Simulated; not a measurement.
# Calculated records

**Relaxing Ge(100) slab, H on both faces (108 atoms)**

The cell holds 108 atoms: 72 Ge and 36 H. Its edges and angles: a = 12.002 Å, b = 12.002 Å, c = 23.668 Å, α = 90.0°, β = 90.0°, γ = 90.0°. It derives from Ge (diamond-structure). diamond-structure Ge (a = 5.658 A), (100) slab of 8 atomic planes, 3 x 3 surface cells, H on the broken bonds of both faces, 12 A of vacuum; displaced by a Gaussian of 0.02 A; then relaxed. Regions: slab, 72 atoms (72 Ge); hydrogen, 36 atoms (36 H). Vacuum lies along c.

| Quantity | Value |
| --- | --- |
| method | Kohn-Sham DFT, revPBE, PAW (set soft_2), plane waves |
| program | unnamed code |
| settings of one run | cutoff 420 eV, 1×1×1 k-mesh, Fermi-Dirac occupations, smearing width 0.025 eV |
| cost | 3 runs, 19 min in all on 4 threads of Arm Neoverse V1, shared host (the runs of this entry) |
| notes | One k-point samples the zone, so gaps and level spacings can miss the band edges. The program’s warnings: xc potential rough in thin density. Only the Γ point is sampled, in a cell whose shortest periodic width is 12 Å. |
| energy change in the relaxation | -30.27 meV/atom |
| r.m.s. displacement | 0.636 Å |
| largest displacement | 1.324 Å |
| free energy per atom | -2871.1923 eV/atom |
| r.m.s. force component | 0.00164 eV/Å |
| spacing of highest filled and lowest empty level | 1.248 eV |
| potential in mid-vacuum, over the Fermi level | 3.753 eV |
| wall time of the 3 DFT runs | 19 min |

Relaxation lowers the energy by 30.3 meV/atom and moves atoms by 0.64 Å r.m.s.; the r.m.s. force component goes from 0.37 to 0.0016 eV/Å, and the gap from 1.05 to 1.25 eV. By the final cutoffs no bond was broken or made. First to last step the energy falls by 3.269 eV; the largest move, 1.32 Å, is that of H77, with 2 other atoms within 2 % of it.

[Hosts, paths, dates, database ids (printed as entryN), source tags and the programs' standing remarks are cut or masked in the printed files.]
